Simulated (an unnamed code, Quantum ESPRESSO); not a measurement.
# BaLiCl3 (Pm-3m): modes at Γ and the response to a field, part 2 of 3

Which modes does BaLiCl3 (Pm-3m) have at the zone centre?

Quantum ESPRESSO 7.5; DFT PBEsol, scalar-relativistic, plane waves, GBRV ultrasoft pseudopotentials.

So far. Step 2 (A first look): A gap of 3.3 eV opens on this mesh, so the crystal is taken as an insulator; the start stands at 40 GPa. Step 4 (Self-consistent run for the response): The cell stands at 0.12 GPa, close enough for phonons. The relaxed cell has a = 4.792 Å (conventional setting).

The structure was built from a prototype and need not be the compound's stable phase.

### Step 5. Linear response at Γ

At q = 0 one unit cell holds all displacements; symmetry groups them into irreducible representations that are solved one by one. The response to a field gives ε∞ and the Born charges, which polar modes need.

Contents of ph.in:

```
phonons
&INPUTPH
  prefix = 'x'
  outdir = './tmp'
  fildyn = 'g.dyn'
  tr2_ph = 1.0d-18
  epsil  = .true.
/
0.000000000 0.000000000 0.000000000
```

The run is started by

```sh
$ OMP_NUM_THREADS=1 mpirun -n 4 ph.x -nk 4 -in ph.in > ph.out
```

Log:

```text
[banners, grids, parts of the stress and lines that vanish by symmetry left out]
[banner, memory and clock lines left out]
Program PHONON v.7.5

     ./tmp/x.save/

     IMPORTANT: XC functional enforced from input :
     Exchange-correlation= PBESOL
                           (   1   4  10   8   0   0   0)
     Any further DFT definition will be discarded
     Please, verify this is what you really want

     G-vector sticks info

     negative rho (up, down):  1.347E-01 0.000E+00
     Reading collected, re-writing distributed wavefunctions in ./tmp/

     Number and degeneracy of irreps per q-point
       N         xq(1)         xq(2)         xq(3)   N irreps
       1   0.000000000   0.000000000   0.000000000       5
        3   3   3   3   3

     Calculation of q =    0.0000000   0.0000000   0.0000000

     phonons

     bravais-lattice index     =            0
     lattice parameter (alat)  =       9.0558  a.u.
     unit-cell volume          =     742.6398 (a.u.)^3
     number of atoms/cell      =            5
     number of atomic types    =            3
     kinetic-energy cut-off    =      45.0000  Ry
     charge density cut-off    =     270.0000  Ry
     convergence threshold     =      1.0E-18
     beta                      =       0.7000
     number of iterations used =            4
     Exchange-correlation= PBESOL
                           (   1   4  10   8   0   0   0)

     celldm(1)=    9.05578  celldm(2)=    0.00000  celldm(3)=    0.00000
     celldm(4)=    0.00000  celldm(5)=    0.00000  celldm(6)=    0.00000

     crystal axes: (cart. coord. in units of alat)
               a(1) = (  1.0000  0.0000  0.0000 )
               a(2) = (  0.0000  1.0000  0.0000 )
               a(3) = (  0.0000  0.0000  1.0000 )

     reciprocal axes: (cart. coord. in units 2 pi/alat)
               b(1) = (  1.0000  0.0000  0.0000 )
               b(2) = (  0.0000  1.0000  0.0000 )
               b(3) = (  0.0000  0.0000  1.0000 )

     Atoms inside the unit cell:

     Cartesian axes

     site n.  atom      mass           positions (alat units)
        1  Ba    137.3270   tau(    1) = (    0.00000    0.00000    0.00000  )
        2  Li      6.9400   tau(    2) = (    0.50000    0.50000    0.50000  )
        3  Cl     35.4500   tau(    3) = (    0.00000    0.50000    0.50000  )
        4  Cl     35.4500   tau(    4) = (    0.50000    0.50000    0.00000  )
        5  Cl     35.4500   tau(    5) = (    0.50000    0.00000    0.50000  )

     Computing dynamical matrix for
                    q = (   0.0000000   0.0000000   0.0000000 )

     49 Sym.Ops. (with q -> -q+G )

     G cutoff =  560.8622  (  55515 G-vectors)     FFT grid: ( 48, 48, 48)
     G cutoff =  373.9081  (  30215 G-vectors)  smooth grid: ( 40, 40, 40)
     number of k points=    20
                       cart. coord. in units 2pi/alat
        k(    1) = (   0.0000000   0.0000000   0.0000000), wk =   0.0092593
        k(    2) = (   0.0000000   0.0000000   0.1666667), wk =   0.0555556
        k(    3) = (   0.0000000   0.0000000   0.3333333), wk =   0.0555556
        [... further k-points left out ...]

     PseudoPot. # 1 for Ba read from file:
     ./pseudo/Ba.upf
     Pseudo is Ultrasoft + core correction, Zval = 10.0

     PseudoPot. # 2 for Li read from file:
     ./pseudo/Li.upf
     Pseudo is Ultrasoft, Zval =  3.0

     PseudoPot. # 3 for Cl read from file:
     ./pseudo/Cl.upf
     Pseudo is Ultrasoft + core correction, Zval =  7.0

     Mode symmetry, O_h (m-3m)  point group:

     Electric field:
     Dielectric constant
     Born effective charges as d Force / d E

     Atomic displacements:
     There are    5 irreducible representations

     Representation     1      3 modes -  To be done

     Representation     2      3 modes -  To be done

     Representation     3      3 modes -  To be done

     Representation     4      3 modes -  To be done

     Representation     5      3 modes -  To be done

     Alpha used in Ewald sum =   2.5000

     negative rho (up, down):  1.347E-01 0.000E+00

     Electric Fields Calculation

      thresh= 1.000E-02 alpha_mix =  0.700 |ddv_scf|^2 =  8.814E-08

      [... iterations left out ...]
      thresh= 1.123E-10 alpha_mix =  0.700 |ddv_scf|^2 =  8.684E-20

     End of electric fields calculation

          Dielectric constant in cartesian axis

          (       3.559283415       0.000000000       0.000000000 )
          (       0.000000000       3.559283415       0.000000000 )
          (       0.000000000       0.000000000       3.559283415 )

          Effective charges (d Force / dE) in cartesian axis without acoustic sum rule applied (asr)

           atom    1  Ba    Mean Z*:        2.91709
      Ex  (        2.91709        0.00000        0.00000 )
      Ey  (        0.00000        2.91709        0.00000 )
      Ez  (        0.00000        0.00000        2.91709 )
           atom    2  Li    Mean Z*:        1.11151
      Ex  (        1.11151        0.00000        0.00000 )
      Ey  (        0.00000        1.11151        0.00000 )
      Ez  (        0.00000        0.00000        1.11151 )
           atom    3  Cl    Mean Z*:       -1.34558
      Ex  (       -1.23068        0.00000        0.00000 )
      Ey  (        0.00000       -1.40303        0.00000 )
      Ez  (        0.00000        0.00000       -1.40303 )
           atom    4  Cl    Mean Z*:       -1.34558
      Ex  (       -1.40303        0.00000        0.00000 )
      Ey  (        0.00000       -1.40303        0.00000 )
      Ez  (        0.00000        0.00000       -1.23068 )
           atom    5  Cl    Mean Z*:       -1.34558
      Ex  (       -1.40303        0.00000        0.00000 )
      Ey  (        0.00000       -1.23068        0.00000 )
      Ez  (        0.00000        0.00000       -1.40303 )

          Effective charges Sum: Mean:       -0.00813
             -0.00813        0.00000        0.00000
              0.00000       -0.00813        0.00000
              0.00000        0.00000       -0.00813

          Effective charges (d Force / dE) in cartesian axis with asr applied:
           atom    1  Ba    Mean Z*:        2.91872
      E*x (        2.91872        0.00000        0.00000 )
      E*y (        0.00000        2.91872        0.00000 )
      E*z (        0.00000        0.00000        2.91872 )
           atom    2  Li    Mean Z*:        1.11313
      E*x (        1.11313        0.00000        0.00000 )
      E*y (        0.00000        1.11313        0.00000 )
      E*z (        0.00000        0.00000        1.11313 )
           atom    3  Cl    Mean Z*:       -1.34395
      E*x (       -1.22905        0.00000        0.00000 )
      E*y (        0.00000       -1.40140        0.00000 )
      E*z (        0.00000        0.00000       -1.40140 )
           atom    4  Cl    Mean Z*:       -1.34395
      E*x (       -1.40140        0.00000        0.00000 )
      E*y (        0.00000       -1.40140        0.00000 )
      E*z (        0.00000        0.00000       -1.22905 )
           atom    5  Cl    Mean Z*:       -1.34395
      E*x (       -1.40140        0.00000        0.00000 )
      E*y (        0.00000       -1.22905        0.00000 )
      E*z (        0.00000        0.00000       -1.40140 )

     Representation #   1 modes #   1   2   3

     Self-consistent Calculation

      thresh= 1.000E-02 alpha_mix =  0.700 |ddv_scf|^2 =  2.853E-07

      [... iterations left out ...]
      thresh= 3.970E-10 alpha_mix =  0.700 |ddv_scf|^2 =  2.555E-19

     End of self-consistent calculation

     Convergence has been achieved

     Representation #   2 modes #   4   5   6

     Self-consistent Calculation

      thresh= 1.000E-02 alpha_mix =  0.700 |ddv_scf|^2 =  4.965E-08

      [... iterations left out ...]
      thresh= 1.439E-10 alpha_mix =  0.700 |ddv_scf|^2 =  1.513E-19

     End of self-consistent calculation

     Convergence has been achieved

     Representation #   3 modes #   7   8   9

     Self-consistent Calculation

      thresh= 1.000E-02 alpha_mix =  0.700 |ddv_scf|^2 =  2.069E-07

      [... iterations left out ...]
      thresh= 5.377E-10 alpha_mix =  0.700 |ddv_scf|^2 =  5.491E-19

     End of self-consistent calculation

     Convergence has been achieved

     Representation #   4 modes #  10  11  12

     Self-consistent Calculation

      thresh= 1.000E-02 alpha_mix =  0.700 |ddv_scf|^2 =  3.042E-07

      [... iterations left out ...]
      thresh= 1.622E-10 alpha_mix =  0.700 |ddv_scf|^2 =  2.614E-20

     End of self-consistent calculation

     Convergence has been achieved

     Representation #   5 modes #  13  14  15

     Self-consistent Calculation

      thresh= 1.000E-02 alpha_mix =  0.700 |ddv_scf|^2 =  9.248E-08

      [... iterations left out ...]
      thresh= 5.477E-10 alpha_mix =  0.700 |ddv_scf|^2 =  2.058E-19

     End of self-consistent calculation

     Convergence has been achieved

     Number of q in the star =    1
     List of q in the star:
          1   0.000000000   0.000000000   0.000000000

          Dielectric constant in cartesian axis

          (       3.559283415       0.000000000       0.000000000 )
          (       0.000000000       3.559283415       0.000000000 )
          (       0.000000000       0.000000000       3.559283415 )

          Effective charges (d Force / dE) in cartesian axis without acoustic sum rule applied (asr)

           atom    1  Ba    Mean Z*:        2.91709
      Ex  (        2.91709        0.00000        0.00000 )
      Ey  (        0.00000        2.91709        0.00000 )
      Ez  (        0.00000        0.00000        2.91709 )
           atom    2  Li    Mean Z*:        1.11151
      Ex  (        1.11151        0.00000        0.00000 )
      Ey  (        0.00000        1.11151        0.00000 )
      Ez  (        0.00000        0.00000        1.11151 )
           atom    3  Cl    Mean Z*:       -1.34558
      Ex  (       -1.23068        0.00000        0.00000 )
      Ey  (        0.00000       -1.40303        0.00000 )
      Ez  (        0.00000        0.00000       -1.40303 )
           atom    4  Cl    Mean Z*:       -1.34558
      Ex  (       -1.40303        0.00000        0.00000 )
      Ey  (        0.00000       -1.40303        0.00000 )
      Ez  (        0.00000        0.00000       -1.23068 )
           atom    5  Cl    Mean Z*:       -1.34558
      Ex  (       -1.40303        0.00000        0.00000 )
      Ey  (        0.00000       -1.23068        0.00000 )
      Ez  (        0.00000        0.00000       -1.40303 )

          Effective charges Sum: Mean:       -0.00813
             -0.00813        0.00000        0.00000
              0.00000       -0.00813        0.00000
              0.00000        0.00000       -0.00813

          Effective charges (d Force / dE) in cartesian axis with asr applied:
           atom    1  Ba    Mean Z*:        2.91872
      E*x (        2.91872        0.00000        0.00000 )
      E*y (        0.00000        2.91872        0.00000 )
      E*z (        0.00000        0.00000        2.91872 )
           atom    2  Li    Mean Z*:        1.11313
      E*x (        1.11313        0.00000        0.00000 )
      E*y (        0.00000        1.11313        0.00000 )
      E*z (        0.00000        0.00000        1.11313 )
           atom    3  Cl    Mean Z*:       -1.34395
      E*x (       -1.22905        0.00000        0.00000 )
      E*y (        0.00000       -1.40140        0.00000 )
      E*z (        0.00000        0.00000       -1.40140 )
           atom    4  Cl    Mean Z*:       -1.34395
      E*x (       -1.40140        0.00000        0.00000 )
      E*y (        0.00000       -1.40140        0.00000 )
      E*z (        0.00000        0.00000       -1.22905 )
           atom    5  Cl    Mean Z*:       -1.34395
      E*x (       -1.40140        0.00000        0.00000 )
      E*y (        0.00000       -1.22905        0.00000 )
      E*z (        0.00000        0.00000       -1.40140 )

     Diagonalizing the dynamical matrix

     q = (    0.000000000   0.000000000   0.000000000 )

 **************************************************************************
     freq (    1) =      -0.577681 [THz] =     -19.269371 [cm-1]
     freq (    2) =      -0.577681 [THz] =     -19.269371 [cm-1]
     freq (    3) =      -0.577681 [THz] =     -19.269371 [cm-1]
     freq (    4) =       1.200441 [THz] =      40.042409 [cm-1]
     freq (    5) =       1.200441 [THz] =      40.042409 [cm-1]
     freq (    6) =       1.200441 [THz] =      40.042409 [cm-1]
     freq (    7) =       2.722468 [THz] =      90.811769 [cm-1]
     freq (    8) =       2.722468 [THz] =      90.811769 [cm-1]
     freq (    9) =       2.722468 [THz] =      90.811769 [cm-1]
     freq (   10) =       5.406577 [THz] =     180.344008 [cm-1]
     freq (   11) =       5.406577 [THz] =     180.344008 [cm-1]
     freq (   12) =       5.406577 [THz] =     180.344008 [cm-1]
     freq (   13) =      10.033326 [THz] =     334.675719 [cm-1]
     freq (   14) =      10.033326 [THz] =     334.675719 [cm-1]
     freq (   15) =      10.033326 [THz] =     334.675719 [cm-1]
 **************************************************************************

     Mode symmetry, O_h (m-3m)  point group:

     freq (   1-   3) =        -19.3  [cm-1]   --> T_1u G_15  G_4- I
     freq (   4-   6) =         40.0  [cm-1]   --> T_1u G_15  G_4- I
     freq (   7-   9) =         90.8  [cm-1]   --> T_2u G_25  G_5-
     freq (  10-  12) =        180.3  [cm-1]   --> T_1u G_15  G_4- I
     freq (  13-  15) =        334.7  [cm-1]   --> T_1u G_15  G_4- I
```

Numbers from this step:

* miss of the charge sum rule: 0.008140 e
* largest acoustic frequency at the zone centre before the sum rule: -19.27 cm⁻¹
* highest optical zone-centre mode (no LO-TO term): 334.7 cm⁻¹
* lowest optical zone-centre mode: 40.04 cm⁻¹
* mean high-frequency dielectric constant: 3.559
* largest Born charge in size (third of the trace): 2.917 e

Optical modes; normalised displacements of the dynamical-matrix file. Modes at Γ, with each element's share of the kinetic energy:

```csv
mode,frequency (cm⁻¹),symmetry,Ba %,Li %,Cl %
1,40.0,T1u,60,2,38
2,40.0,T1u,60,2,38
3,40.0,T1u,60,2,38
4,90.8,T2u,0,0,100
5,90.8,T2u,0,0,100
6,90.8,T2u,0,0,100
7,180.3,T1u,0,20,80
8,180.3,T1u,0,20,80
9,180.3,T1u,0,20,80
10,334.7,T1u,0,75,25
11,334.7,T1u,0,75,25
12,334.7,T1u,0,75,25
```

Displacements in mode 1 (40.0 cm⁻¹), the largest set to 1:
```
Ba1  0.55 -1.00 -0.01
Li2 -0.42  0.75  0.00
Cl3 -0.47  0.93  0.00
Cl4 -0.51  0.93  0.00
Cl5 -0.51  0.86  0.00
```

Displacements in mode 12 (334.7 cm⁻¹), the largest set to 1:
```
Ba1  0.00  0.00  0.00
Li2  0.00  0.00  1.00
Cl3  0.00  0.00  0.03
Cl4  0.00  0.00 -0.25
Cl5  0.00  0.00  0.03
```

Born charge (rows field, columns displacement), before the sum rule (e), principal values of the symmetric part by kind of site:

```csv
atom,atoms with these values,low,middle,high,mean
Ba1,1,2.92,2.92,2.92,2.92
Li2,1,1.11,1.11,1.11,1.11
Cl3,3,-1.40,-1.40,-1.23,-1.35
```

In full for Li2:

```
1.11 0.00 0.00
0.00 1.11 0.00
0.00 0.00 1.11
```

High-frequency dielectric tensor:

```
3.56 0.00 0.00
0.00 3.56 0.00
0.00 0.00 3.56
```

The acoustic modes at Γ come out as far as 19.3 cm⁻¹ from zero, where they should vanish, a sizeable error of basis and grid or of the response kernel of this functional; the Born charges miss their sum rule by 0.0081 e, which is good.

### Step 6. Zone-centre analysis

A rigid shift of the crystal must cost nothing, but grids and finite bases break this; the acoustic sum rule is imposed before the matrix is diagonalised again. With Born charges the intensities follow, and the static dielectric tensor.

Contents of dynmat.in:

```
&INPUT
  fildyn = 'g.dyn'
  asr    = 'simple'
  lperm  = .true.
/
```

The run is started by

```sh
$ dynmat.x -in dynmat.in > dynmat.out
```

Log:

```text
[banner, memory and clock lines left out]
Program DYNMAT v.7.5

     Reading Dynamical Matrix from file g.dyn
     ...Force constants read
     ...epsilon and Z* read
     A direction for q was not specified:TO-LO splitting will be absent

     Polarizability (A^3 units)
     multiply by 0.539638 for Clausius-Mossotti correction
        22.412491    0.000000    0.000000
         0.000000   22.412491    0.000000
         0.000000    0.000000   22.412491

     IR activities are in (D/A)^2/amu units

# mode   [cm-1]    [THz]      IR
    1     -0.00   -0.0000    0.0000
    2      0.00    0.0000    0.0000
    3      0.00    0.0000    0.0000
    4     43.60    1.3070    3.4581
    5     43.60    1.3070    3.4581
    6     43.60    1.3070    3.4581
    7     93.09    2.7906    0.0000
    8     93.09    2.7906    0.0000
    9     93.09    2.7906    0.0000
   10    183.59    5.5040    1.1893
   11    183.59    5.5040    1.1893
   12    183.59    5.5040    1.1893
   13    339.89   10.1897    4.4423
   14    339.89   10.1897    4.4423
   15    339.89   10.1897    4.4423

Electronic dielectric permittivity tensor (relative, adimensional)
         3.559283    0.000000    0.000000
         0.000000    3.559283    0.000000
         0.000000    0.000000    3.559283

 ... with zone-center polar mode contributions
        40.248651    0.000000    0.000000
         0.000000   40.248651    0.000000
         0.000000    0.000000   40.248651

[end of the log left out, with the tail of the file of modes that dynmat.x writes under the same name]
```

This step gave:

```
highest optical zone-centre mode (no LO-TO term) : 339.9 cm⁻¹
lowest optical zone-centre mode                  : 43.6 cm⁻¹
mean static dielectric constant                  : 40.25
```

Zone-centre frequencies as printed; negative means imaginary. Modes:

```csv
mode,frequency (cm⁻¹)
1,0
2,0
3,0
4,43.6
5,43.6
6,43.6
7,93.09
8,93.09
9,93.09
10,183.6
11,183.6
12,183.6
13,339.9
14,339.9
15,339.9
```

Degenerate modes summed, no LO-TO term. Lines of the infrared spectrum (strongest = 100):

```csv
position (cm⁻¹),lines merged,label,"IR intensity, relative"
44,3,T1u,78
93,3,T2u,0.0
184,3,T1u,27
340,3,T1u,100
```

Static dielectric tensor (ions relaxed, fixed cell):

```
40.25  0.00  0.00
 0.00 40.25  0.00
 0.00  0.00 40.25
```

The rule also moves an optical mode by 5.2 cm⁻¹.

### Step 7. Sum rules set otherwise: a sum rule for molecules or wires on a crystal

This rule also removes rotations, which suits wires and not a crystal; it is tried to see the harm.

Contents of dynmat.in:

```
&INPUT
  fildyn = 'g.dyn'
  asr    = 'one-dim'
  lperm  = .true.
/
```

The run is started by

```sh
$ dynmat.x -in dynmat.in > dynmat.out
```

Log:

```text
[banner, memory and clock lines left out]
Program DYNMAT v.7.5

     Reading Dynamical Matrix from file g.dyn
     ...Force constants read
     ...epsilon and Z* read
asr rotation axis in 1D system=    3
     Acoustic Sum Rule: || Z*(ASR) - Z*(orig)|| =    1.385130E+00
     Acoustic Sum Rule: ||dyn(ASR) - dyn(orig)||=    5.113756E-02
     A direction for q was not specified:TO-LO splitting will be absent

     Polarizability (A^3 units)
     multiply by 0.539638 for Clausius-Mossotti correction
        22.412491    0.000000    0.000000
         0.000000   22.412491    0.000000
         0.000000    0.000000   22.412491

     IR activities are in (D/A)^2/amu units

# mode   [cm-1]    [THz]      IR
    1     -0.00   -0.0000    0.0000
    2      0.00    0.0000    0.0000
    3      0.00    0.0000    0.0000
    4      0.00    0.0000    0.0000
    5     42.51    1.2743    3.4492
    6     42.51    1.2743    3.4492
    7     61.12    1.8324    3.5193
    8     90.81    2.7225    0.0000
    9     90.81    2.7225    0.0000
   10    150.84    4.5222    2.8287
   11    180.90    5.4234    1.2593
   12    180.90    5.4234    1.2593
   13    335.84   10.0682    4.3811
   14    335.84   10.0682    4.3811
   15    346.95   10.4013    7.0476

Electronic dielectric permittivity tensor (relative, adimensional)
         3.559283    0.000000    0.000000
         0.000000    3.559283    0.000000
         0.000000    0.000000    3.559283

 ... with zone-center polar mode contributions
        33.707873    8.348490    0.000000
         8.348490   33.707873    0.000000
         0.000000    0.000000   42.056363

[end of the log left out, with the tail of the file of modes that dynmat.x writes under the same name]
```

The program raised no error, yet the settings are not those of a careful run.

The fault: a sum rule for molecules or wires on a crystal; 1 optical mode is projected out to zero frequency, as if it were a rotation, and the static dielectric tensor is spoilt.

For a crystal the rule has to be 'simple' or 'crystal'.

Zone-centre frequencies as printed; negative means imaginary. Modes:

```csv
mode,frequency (cm⁻¹)
1,0
2,0
3,0
4,0
5,42.51
6,42.51
7,61.12
8,90.81
9,90.81
10,150.8
11,180.9
12,180.9
13,335.8
14,335.8
15,346.9
```

[end of part 2 of 3]

[Host names and launcher messages were left out of these logs when they were recorded.]

[Logs are printed without paths, hosts, clocks, repeated set-up lines and the standing remarks that a program may print on its own settings, such as how far it seeks lower states.]

[Hosts, paths, dates, database ids (printed as entryN), source tags and the programs' standing remarks are cut or masked in the printed files.]
